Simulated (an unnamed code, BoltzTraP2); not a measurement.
# Carriers in NaLiH2 (invented, started as alpha-NaFeO2), part 2 of 3

Wanted: the gap, valleys, effective masses and constant-relaxation-time transport of NaLiH2 (invented, started as alpha-NaFeO2).

unnamed code; DFT LDA, scalar-relativistic, plane waves, PAW.

So far, gap on the ground-state mesh (eV): step 2 (a first look on a coarse mesh) 3.71; step 3 (relaxing cell and atoms, k-mesh 9×9×9, smearing width 0.02 eV) 3.88. The relaxed cell has a = 3.060, c = 15.065 Å (conventional setting).

### Step 5. Tighter thresholds

The runs that follow take small differences, which need a base closer to rest than an ordinary relaxation gives.

The input, input.yaml:

```yaml
crystal:
  lattice:
    - [1.5299415016, 0.8833122961, 5.0216869271]
    - [-1.5299415016, 0.8833122961, 5.0216869271]
    - [0.0, -1.7666241174, 5.0216870106]
  atoms:
    - { symbol: Li, position: [1.0, 0.0, 0.0] }
    - { symbol: Na, position: [0.5, 0.5, 0.5] }
    - { symbol: H, position: [0.2608913235, 0.2608913235, 0.2608913235] }
    - { symbol: H, position: [0.7391086765, 0.7391086765, 0.7391086765] }
kpoints:
  mp_grid: { grid: [9, 9, 9] }
hamiltonian:
  xc: lda
scf:
  occupations: { method: fixed }
output:
  forces: true
  stress: true
  eigenvalues: true
  write_density: true
  write_potential: true
  elf: true
  volumetric_format: npy
relax:
  adjacent_minimum: "off"
  f_tol: 0.001
  max_steps: 60
  cell: { stress_tol: 0.01 }
```

Run with:

```sh
$ dft run input.yaml --threads 2 --pin off --max-ram 5120MiB --backend cpu --events-out ev --progress --plain --runs-dir out
```

Numbers of over 12 decimals in the logs are rounded to 6 here.

What it wrote:

```text
[...]
Crystal: 4 atoms, lattice volume = 40.718 Å³
Basis set: ecut = 420 eV, 803 PW (Γ), FFT grids on a1−a2, a2, −a2+a3
Bands: 11, of which v1, the nominal top of the filled ones, is band 7 counted from 1 (6 counted from 0)
Symmetry: 12 space group operations
[...]
k-points: 85 of 729
[...]
SCF iter   1: F=—  HF=-1700.747588 eV  |F-HF|=—  |Δ(HF+E_count)|=         —  Δρ=1.26e-2  dr2=5.24e-2  ethr=1.77e-3  ⟨swp⟩=3.8  Hψ=4787  notcnv=0  defer=139
[...]
SCF iter   6: F=-1700.721525 eV  HF=-1700.721525 eV  |F-HF|=2.40e-9  |Δ(HF+E_count)|=   1.64e-8  Δρ=4.31e-6  dr2=3.48e-9  ethr=4.20e-10  ⟨swp⟩=7.2  Hψ=6748  notcnv=0
SCF 1 converged in 6 iterations: F = -1700.721525 eV  dr2 = 3.48e-9
[...]
relax step   1: F+E_penalty+E_count = -1700.72152474 eV  Δ(F+E_penalty+E_count) = +0.000e0 eV  max|allowed force component| = 4.503e-5 eV/Å  Δτ_max = 0.0000 Å  P = -0.003 GPa  Ω = 40.718 Å³  (6 SCF iters, dr2 threshold 1.00e-7 eV, accepted)
Crystal: 4 atoms, lattice volume = 40.714 Å³
[...]
SCF iter   4: F=-1700.721529 eV  HF=-1700.721529 eV  |F-HF|=1.11e-11  |Δ(HF+E_count)|=  3.57e-10  Δρ=2.70e-7  dr2=1.68e-11  ethr=1.23e-11  ⟨swp⟩=5.9  Hψ=3781  notcnv=0
SCF 2 converged in 4 iterations: F = -1700.721529 eV  dr2 = 1.68e-11
relax step   2: F+E_penalty+E_count = -1700.72152891 eV  Δ(F+E_penalty+E_count) = -4.177e-6 eV  max|allowed force component| = 1.185e-4 eV/Å  Δτ_max = 0.0001 Å  P = +0.001 GPa  Ω = 40.714 Å³  energy of the carried Pulay correction = +2.701e-6 eV  (4 SCF iters, dr2 threshold 1.72e-9 eV, accepted)
[...]
SCF iter   3: F=-1700.721524 eV  HF=-1700.721524 eV  |F-HF|=0.00e0  |Δ(HF+E_count)|=  9.69e-11  Δρ=1.01e-7  dr2=7.32e-13  ethr=1.00e-12  ⟨swp⟩=7.7  Hψ=5223  notcnv=0
SCF 3 converged in 3 iterations: F = -1700.721524 eV  dr2 = 7.32e-13
relax step   3: F+E_penalty+E_count = -1700.72152391 eV  Δ(F+E_penalty+E_count) = +5.002e-6 eV  max|allowed force component| = 1.204e-4 eV/Å  Δτ_max = 0.0000 Å  P = +0.001 GPa  Ω = 40.714 Å³  stress off target by 5.42e-3 GPa  SCF on the basis re-selected at this cell (its energy is not comparable with the rows above)  (3 SCF iters)
[...]
SCF converged after 3 iterations
Free energy (F): -1700.721524 eV
[...]
Internal energy: -1700.721524 eV  (E = F + TS)
E sigma→0 (E₀):  -1700.721524 eV
Fermi energy:    1.111308 eV
[...]
--- Forces (eV/Å), atoms counted from 1 ---
  atom   1  Li    -0.00000000     0.00000000    -0.00000000
  atom   2  Na     0.00000000     0.00000000     0.00000000
  atom   3  H     -0.00000000    -0.00000000    -0.00012041
  atom   4  H      0.00000000     0.00000000     0.00012041
  max |Σ_I F_I| component: 1.81e-20 eV/Å
--- Stress (GPa, compression-positive) ---
       -0.000966      -0.000000      -0.000000
       -0.000000      -0.000966       0.000000
       -0.000000       0.000000       0.005423
  P = ⅓ Tr σ = 0.0012 GPa (0.012 kbar)
--- Band table (eV; the first three rows and the last of 85) ---
  k-point 0: bands = [... 3 lower, -21.0681, -21.0681, -3.5752, -0.4111, 4.9960, 13.3540, 15.0210, 15.8144]
  k-point 1: bands = [... 3 lower, -21.0922, -21.0732, -3.3597, -0.2570, 5.2180, 11.6733, 13.8586, 14.6801]
  k-point 2: bands = [... 3 lower, -21.1171, -21.0863, -2.7340, 0.1606, 5.8651, 9.0209, 11.5557, 13.3351]
  k-point 84: bands = [... 3 lower, -21.0922, -21.0732, -2.3150, -2.1038, 8.5603, 10.8400, 12.2000, 13.2798]
--- Relaxed structure (2 steps of the walk, 2 accepted, 1 SCFs on fresh bases) ---
[...]
cell:  # Å, volume = 40.7138 Å³
    - [1.530193, 0.883457, 5.019482]
    - [-1.530193, 0.883457, 5.019482]
    - [0, -1.766914, 5.019482]
  atoms:
    - { symbol: Li, position: [1.0, 0.0, 5.551115123125783e-17] }
    - { symbol: Na, position: [0.5, 0.5, 0.5] }
    - { symbol: H, position: [0.260899, 0.260899, 0.260899] }
    - { symbol: H, position: [0.739101, 0.739101, 0.739101] }
```

Elapsed: 3.6 s, on 2 threads of Arm Neoverse V2, shared host; peak memory 0.33 GiB; 7 s of CPU time.

Little changed from the start: no atom moved by 0.005 Å and no cell edge by 0.1 %.

Numbers from this step:

| Quantity | Value |
| --- | --- |
| pressure | 0.001164 GPa |
| gap on the ground-state mesh | 3.885 eV |
| direct gap on the ground-state mesh | 4.046 eV |

Electrostatic potential energy in the ac plane of the conventional cell at fractional y = 0.333, with atoms of Li and Na and H within 0.2 Å of it. With pseudopotentials it is smooth inside the atoms' cores, unlike the true potential.

Ten even steps from '0' (-31 eV) to '9' (6 eV), each cell a mean:
```
99999999999999
99999999999999
99999988767789
89999861000047
99999873101258
99999998888899
99999999999999
99999999999999
99999999999999
99999998301699
99999999878999
88888899999999
88888999999999
99999999999999
99999998878899
99999974211368
99999985323478
99999999988999
99999999999999
88888899999999
88888999999999
99999999656899
99999998523799
99899999999999
```
Columns run along a (3.1 Å; values clipped at the 3rd and 97th percentile), rows up along c (15.1 Å), edges of the conventional cell, whose origin can differ from the input's. Atoms in or near the plane, at fractional coordinates: Li at (0.67, 0.33), Na at (0.67, 0.83), H at (0.67, 0.59), H at (0.67, 0.07).

ELF in the ac plane of the conventional cell at fractional y = 0.333, with atoms of Li and Na and H within 0.2 Å of it. It is the smooth field of the valence electrons, not physical close to the nuclei.

Values, 24 rows by 14 columns, each cell a mean:
```
0.23 0.26 0.27 0.27 0.25 0.21 0.16 0.13 0.13 0.14 0.14 0.13 0.13 0.17
0.68 0.80 0.84 0.82 0.72 0.51 0.29 0.12 0.06 0.04 0.05 0.08 0.19 0.39
0.32 0.54 0.66 0.61 0.42 0.21 0.12 0.16 0.22 0.26 0.24 0.17 0.10 0.13
0.05 0.07 0.12 0.10 0.06 0.12 0.35 0.54 0.49 0.41 0.46 0.54 0.45 0.20
0.07 0.15 0.23 0.18 0.08 0.09 0.26 0.49 0.50 0.48 0.49 0.49 0.35 0.15
0.49 0.68 0.79 0.74 0.57 0.28 0.13 0.08 0.11 0.14 0.13 0.10 0.12 0.24
0.61 0.71 0.76 0.74 0.66 0.47 0.26 0.11 0.07 0.05 0.06 0.10 0.22 0.39
0.14 0.15 0.15 0.15 0.14 0.13 0.14 0.18 0.23 0.26 0.24 0.20 0.16 0.14
0.19 0.07 0.04 0.06 0.15 0.36 0.60 0.81 0.88 0.91 0.90 0.84 0.70 0.48
0.54 0.23 0.10 0.16 0.42 0.81 0.96 1.00 1.00 1.00 1.00 1.00 0.98 0.90
0.24 0.10 0.05 0.06 0.16 0.43 0.71 0.92 0.97 0.99 0.98 0.93 0.78 0.54
0.07 0.11 0.13 0.11 0.06 0.04 0.10 0.28 0.45 0.53 0.49 0.35 0.17 0.08
0.06 0.09 0.10 0.09 0.06 0.05 0.05 0.05 0.06 0.07 0.06 0.05 0.05 0.05
0.44 0.48 0.50 0.49 0.46 0.38 0.27 0.15 0.10 0.07 0.08 0.12 0.21 0.32
0.62 0.75 0.79 0.76 0.67 0.47 0.26 0.10 0.09 0.11 0.09 0.08 0.15 0.34
0.16 0.26 0.30 0.29 0.21 0.09 0.08 0.41 0.73 0.85 0.80 0.53 0.13 0.05
0.28 0.39 0.44 0.42 0.31 0.14 0.07 0.25 0.52 0.64 0.60 0.38 0.12 0.11
0.66 0.77 0.81 0.80 0.72 0.51 0.29 0.11 0.06 0.06 0.07 0.11 0.24 0.43
0.28 0.30 0.31 0.31 0.29 0.25 0.18 0.11 0.08 0.07 0.08 0.11 0.17 0.23
0.05 0.08 0.12 0.11 0.07 0.04 0.04 0.06 0.09 0.11 0.10 0.06 0.04 0.03
0.05 0.07 0.09 0.09 0.07 0.10 0.23 0.47 0.64 0.73 0.70 0.55 0.29 0.12
0.36 0.13 0.07 0.11 0.28 0.60 0.84 0.96 0.99 1.00 1.00 0.98 0.91 0.72
0.50 0.21 0.09 0.13 0.38 0.75 0.93 0.99 1.00 1.00 1.00 0.99 0.96 0.85
0.13 0.06 0.04 0.04 0.08 0.23 0.43 0.64 0.74 0.78 0.76 0.68 0.51 0.32
```
Columns run along a (3.1 Å), rows up along c (15.1 Å), edges of the conventional cell, whose origin can differ from the input's. Atoms in or near the plane, at fractional coordinates: Li at (0.67, 0.33), Na at (0.67, 0.83), H at (0.67, 0.59), H at (0.67, 0.07).

Valence density in the ac plane of the conventional cell at fractional y = 0.333, with atoms of Li and Na and H within 0.2 Å of it. It is the smooth field of the valence electrons, not physical close to the nuclei.

Values in e/Å³, 24 rows by 14 columns, each cell a mean:
```
 0  0  0  0  0  0  0  0  0  0  0  0  0  0
 0  0  0  0  0  0  0  0  0  0  0  0  0  0
 0  0  0  0  0  0  0  0  0  1  1  0  0  0
 0  0  0  0  0  0  1  4 10 14 12  6  1  0
 0  0  0  0  0  0  0  2  6  9  8  4  1  0
 0  0  0  0  0  0  0  0  0  0  0  0  0  0
 0  0  0  0  0  0  0  0  0  0  0  0  0  0
 0  0  0  0  0  0  0  0  0  0  0  0  0  0
 0  0  0  0  0  0  0  0  0  0  0  0  0  0
 0  0  0  0  0  0  0  0  1  1  1  1  0  0
 0  0  0  0  0  0  0  0  0  0  0  0  0  0
 0  0  0  0  0  0  0  0  0  0  0  0  0  0
 0  0  0  0  0  0  0  0  0  0  0  0  0  0
 0  0  0  0  0  0  0  0  0  0  0  0  0  0
 0  0  0  0  0  0  0  0  0  0  0  0  0  0
 0  0  0  0  0  0  0  1  3  5  4  2  0  0
 0  0  0  0  0  0  0  1  2  3  2  1  0  0
 0  0  0  0  0  0  0  0  0  0  0  0  0  0
 0  0  0  0  0  0  0  0  0  0  0  0  0  0
 0  0  0  0  0  0  0  0  0  0  0  0  0  0
 0  0  0  0  0  0  0  0  0  0  0  0  0  0
 0  0  0  0  0  0  0  0  1  1  1  0  0  0
 0  0  0  0  0  0  0  0  1  1  1  1  0  0
 0  0  0  0  0  0  0  0  0  0  0  0  0  0
```
Columns run along a (3.1 Å), rows up along c (15.1 Å), edges of the conventional cell, whose origin can differ from the input's. Atoms in or near the plane, at fractional coordinates: Li at (0.67, 0.33), Na at (0.67, 0.83), H at (0.67, 0.59), H at (0.67, 0.07).

### Step 6. Band mesh and path

Transport needs the bands over the whole zone. They are solved at fixed density on 18×18×18 points, with empty bands.

The input, input.yaml:

```yaml
crystal:
  lattice:
    - [1.5301926332, 0.8834572869, 5.0194819607]
    - [-1.5301926332, 0.8834572869, 5.0194819607]
    - [0.0, -1.7669140992, 5.0194820442]
  atoms:
    - { symbol: Li, position: [1.0, 0.0, 0.0] }
    - { symbol: Na, position: [0.5, 0.5, 0.5] }
    - { symbol: H, position: [0.2608989625, 0.2608989625, 0.2608989625] }
    - { symbol: H, position: [0.7391010375, 0.7391010375, 0.7391010375] }
kpoints:
  mp_grid: { grid: [9, 9, 9] }
  band_path:
    path:
      - [[0.0, 0.0, 0.0], [0.5, 0.5, 0.5], [0.81268134, 0.18731866, 0.5]]
      - [[0.5, -0.18731866, 0.18731866], [0.5, 0.0, 0.0], [0.0, 0.0, 0.0], [0.34365933, -0.34365933, 0.0]]
      - [[0.65634067, 0.0, 0.34365933], [0.5, 0.0, 0.5], [0.0, 0.0, 0.0]]
    npoints: 8
hamiltonian:
  xc: lda
scf:
  occupations: { method: gaussian, width: 0.01 }
  n_extra_bands: 10
output:
  eigenvalues: true
  boltztrap: { nscf_kmesh: [18, 18, 18] }
checkpoint:
  read: start.run
  write: ck
  compress: false
  write_wavefunctions: false
  write_every: 100000
```

What it wrote:

```text
Warning: checkpoint.read: basis.fft_grid_basis: the saved state records [[1, -1, 0], [0, 1, 0], [0, -1, 1]]; without it this run's FFT boxes would lie on [[1, 0, -1], [0, 1, -1], [0, 0, 1]]; this run lays them on the saved basis, on which the saved density and orbitals are stored
[...]
Crystal: 4 atoms, lattice volume = 40.714 Å³
Basis set: ecut = 420 eV, 803 PW (Γ), FFT grids on a1−a2, a2, −a2+a3
Bands: 17, of which v1, the nominal top of the filled ones, is band 7 counted from 1 (6 counted from 0)
Symmetry: 12 space group operations
[...]
k-points: 85 of 729
[...]
SCF iter   2: F=-1700.721524 eV  HF=-1700.721524 eV  |F-HF|=3.12e-11  |Δ(HF+E_count)|=   6.53e-9  Δρ=2.04e-7  dr2=4.31e-11  ethr=1.00e-12  ⟨swp⟩=3.3  Hψ=2916  notcnv=0
SCF 1 converged in 2 iterations: F = -1700.721524 eV  dr2 = 4.31e-11
[...]
NSCF: frozen V_eff on 59 k-points
[...]
SCF converged after 2 iterations
Free energy (F): -1700.721524 eV
[...]
Internal energy: -1700.721524 eV  (E = F + TS)
E sigma→0 (E₀):  -1700.721524 eV
Fermi energy:    3.053676 eV
[...]
--- Band table (eV; the first three rows and the last of 85) ---
  k-point 0: bands = [... 3 lower, -21.0681, -21.0681, -3.5752, -0.4111, 4.9960, 13.3540, 15.0210, 15.8144, ... 6 higher]
  k-point 1: bands = [... 3 lower, -21.0922, -21.0732, -3.3597, -0.2570, 5.2180, 11.6733, 13.8586, 14.6801, ... 6 higher]
  k-point 2: bands = [... 3 lower, -21.1171, -21.0863, -2.7340, 0.1606, 5.8651, 9.0209, 11.5557, 13.3351, ... 6 higher]
  k-point 84: bands = [... 3 lower, -21.0922, -21.0732, -2.3150, -2.1038, 8.5603, 10.8400, 12.2000, 13.2798, ... 6 higher]
```

It took 6.3 s on 2 threads; peak memory 0.41 GiB; 12 s of CPU time.

The electronic bands at the labelled points (eV, zero at the Fermi level of the run; v1 is the highest filled band, c1 the lowest empty one):

```tsv
point	v2	v1	c1	c2	c3	c4
Γ	-6.63	-3.46	1.94	10.30	11.97	12.76
halfway	-6.33	-4.24	3.28	10.28	10.67	12.39
T	-5.50	-5.43	5.38	7.80	10.93	12.01
halfway	-4.57	-4.10	4.82	6.17	7.41	7.53
H2	-2.66	-2.41	2.88	3.41	4.89	5.25
jump to H0	-2.66	-2.41	2.88	3.41	4.89	5.25
halfway	-3.14	-2.38	3.24	4.23	4.83	5.22
L	-3.53	-2.46	2.69	3.92	6.14	6.64
halfway	-5.57	-2.77	3.03	5.37	7.88	10.00
Γ	-6.63	-3.46	1.94	10.30	11.97	12.76
halfway	-5.21	-2.38	3.11	4.78	7.26	8.14
S0	-2.63	-2.41	3.18	3.31	4.49	5.32
jump to S2	-2.63	-2.41	3.18	3.31	4.49	5.32
halfway	-3.34	-1.98	2.31	2.44	6.07	8.01
F	-3.61	-1.95	1.97	2.16	8.50	8.84
halfway	-5.49	-2.96	3.10	6.19	6.82	9.75
Γ	-6.63	-3.46	1.94	10.30	11.97	12.76
```

The electronic bands as a text plot (rows in eV, shown from -6.6 to 4.5 only; labels by their first letter):

```
    4.3 |   +        +  ++++  ++++              +++
    3.8 |          ++    +  ++               +++++       +
    3.4 |  +          +++ +      +           ++++++
    2.9 |            + +   ++++++ +         +      +      ++++
    2.4 | +           +            ++    +++        ++  ++    +
    2.0 |+                           ++++            ++++      ++
    1.5 |
    1.0 |
    0.6 |
    0.1 |
   -0.3 |
   -0.8 |
   -1.3 |
   -1.7 |                                      *     ***
   -2.2 |              * **** ***           *** *****   **
   -2.7 |            *****   *   **        *      *       *
   -3.1 |             *   **       **    **     ** **      ****
   -3.6 |**        ***      ****     ****      *     ****      **
   -4.1 |  *      ***
   -4.5 |        **             *            **          *
   -5.0 |   **  **               *          *             *
   -5.5 |     ***                 *                        **
   -5.9 |   **                     *       *                 *
   -6.4 |***                        *******                   ***
         Γ   T        H|H    L         Γ         S|S   F        Γ
```

The path shows an indirect gap of 3.88 eV (valence top between Γ and S0, conduction bottom at Γ). The least direct gap is 3.92 eV.

### Step 7. Locating the extrema

An extremum need not lie on a mesh point. Small steps around each candidate give slope and curvature, and a Newton step moves towards the true extremum.

input.yaml, the sections that differ from step 6:

```yaml
kpoints:
  mp_grid: { grid: [9, 9, 9] }
output:
  eigenvalues: true
  eigenstates:
    kpoints:
      - [0.055555556, 0.277777778, -0.222222222]
      - [0.071839573, 0.26149376, -0.222222222]
      - [0.064957139, 0.287179362, -0.241025385]
      - [0.108971924, 0.331194146, -0.168805853]
      - [0.073718019, 0.272911162, -0.235518066]
      - [0.060422171, 0.259615315, -0.208926379]
      - [0.104841171, 0.304034315, -0.184451145]
      - [0.029299019, 0.228492162, -0.259993299]
      [... 30 more points cut here ...]
# crystal, hamiltonian, scf, checkpoint: as in step 6
```

What it wrote:

```text
[...]
Crystal: 4 atoms, lattice volume = 40.714 Å³
Basis set: ecut = 420 eV, 803 PW (Γ), FFT grids on a1−a2, a2, −a2+a3
Bands: 17, of which v1, the nominal top of the filled ones, is band 7 counted from 1 (6 counted from 0)
Symmetry: 12 space group operations
[...]
k-points: 85 of 729
[...]
SCF iter   2: F=-1700.721524 eV  HF=-1700.721524 eV  |F-HF|=3.12e-11  |Δ(HF+E_count)|=   6.53e-9  Δρ=2.04e-7  dr2=4.31e-11  ethr=1.00e-12  ⟨swp⟩=3.3  Hψ=2916  notcnv=0
SCF 1 converged in 2 iterations: F = -1700.721524 eV  dr2 = 4.31e-11
[...]
SCF converged after 2 iterations
Free energy (F): -1700.721524 eV
[...]
Internal energy: -1700.721524 eV  (E = F + TS)
E sigma→0 (E₀):  -1700.721524 eV
Fermi energy:    3.053676 eV
[...]
--- Band table (eV; the first three rows and the last of 85) ---
  k-point 0: bands = [... 3 lower, -21.0681, -21.0681, -3.5752, -0.4111, 4.9960, 13.3540, 15.0210, 15.8144, ... 6 higher]
  k-point 1: bands = [... 3 lower, -21.0922, -21.0732, -3.3597, -0.2570, 5.2180, 11.6733, 13.8586, 14.6801, ... 6 higher]
  k-point 2: bands = [... 3 lower, -21.1171, -21.0863, -2.7340, 0.1606, 5.8651, 9.0209, 11.5557, 13.3351, ... 6 higher]
  k-point 84: bands = [... 3 lower, -21.0922, -21.0732, -2.3150, -2.1038, 8.5603, 10.8400, 12.2000, 13.2798, ... 6 higher]
```

The job ended after 1.5 s (2 threads; peak memory 0.31 GiB).

### Step 8. Locating the extrema

input.yaml, the sections that differ from step 7:

```yaml
output:
  eigenvalues: true
  eigenstates:
    kpoints:
      - [0.045244987, 0.26536194, -0.227604555]
      - [0.050672992, 0.259933934, -0.227604555]
      - [0.048378848, 0.268495801, -0.233872276]
      - [0.063050443, 0.283167396, -0.209799098]
      - [0.051299141, 0.263739735, -0.232036503]
      - [0.046867192, 0.259307785, -0.223172607]
      - [0.061673525, 0.274114119, -0.215014196]
      - [0.036492808, 0.248933401, -0.240194914]
      [... 30 more points cut here ...]
# crystal, kpoints, hamiltonian, scf, checkpoint: as in step 7
```

What it wrote:

```text
[...]
Crystal: 4 atoms, lattice volume = 40.714 Å³
Basis set: ecut = 420 eV, 803 PW (Γ), FFT grids on a1−a2, a2, −a2+a3
Bands: 17, of which v1, the nominal top of the filled ones, is band 7 counted from 1 (6 counted from 0)
Symmetry: 12 space group operations
[...]
k-points: 85 of 729
[...]
--- Band table (eV; the first three rows and the last of 85) ---
  k-point 0: bands = [... 3 lower, -21.0681, -21.0681, -3.5752, -0.4111, 4.9960, 13.3540, 15.0210, 15.8144, ... 6 higher]
  k-point 1: bands = [... 3 lower, -21.0922, -21.0732, -3.3597, -0.2570, 5.2180, 11.6733, 13.8586, 14.6801, ... 6 higher]
  k-point 2: bands = [... 3 lower, -21.1171, -21.0863, -2.7340, 0.1606, 5.8651, 9.0209, 11.5557, 13.3351, ... 6 higher]
  k-point 84: bands = [... 3 lower, -21.0922, -21.0732, -2.3150, -2.1038, 8.5603, 10.8400, 12.2000, 13.2798, ... 6 higher]
[key lines of the parts left out:]
SCF converged after 2 iterations
Free energy (F): -1700.721524 eV
Fermi energy:    3.053676 eV
```

Run time: 1.5 s. Hardware: 2 threads; peak memory 0.31 GiB.

(Part 2 of 3 ends here.)

[Launcher and loader lines and one remark on files are left out of these logs.]

[Logs are printed without paths, hosts, clocks, repeated set-up lines and the standing remarks that a program may print on its own settings, such as how far it seeks lower states.]

[Hosts, paths, dates, database ids (printed as entryN), source tags and the programs' standing remarks are cut or masked in the printed files.]
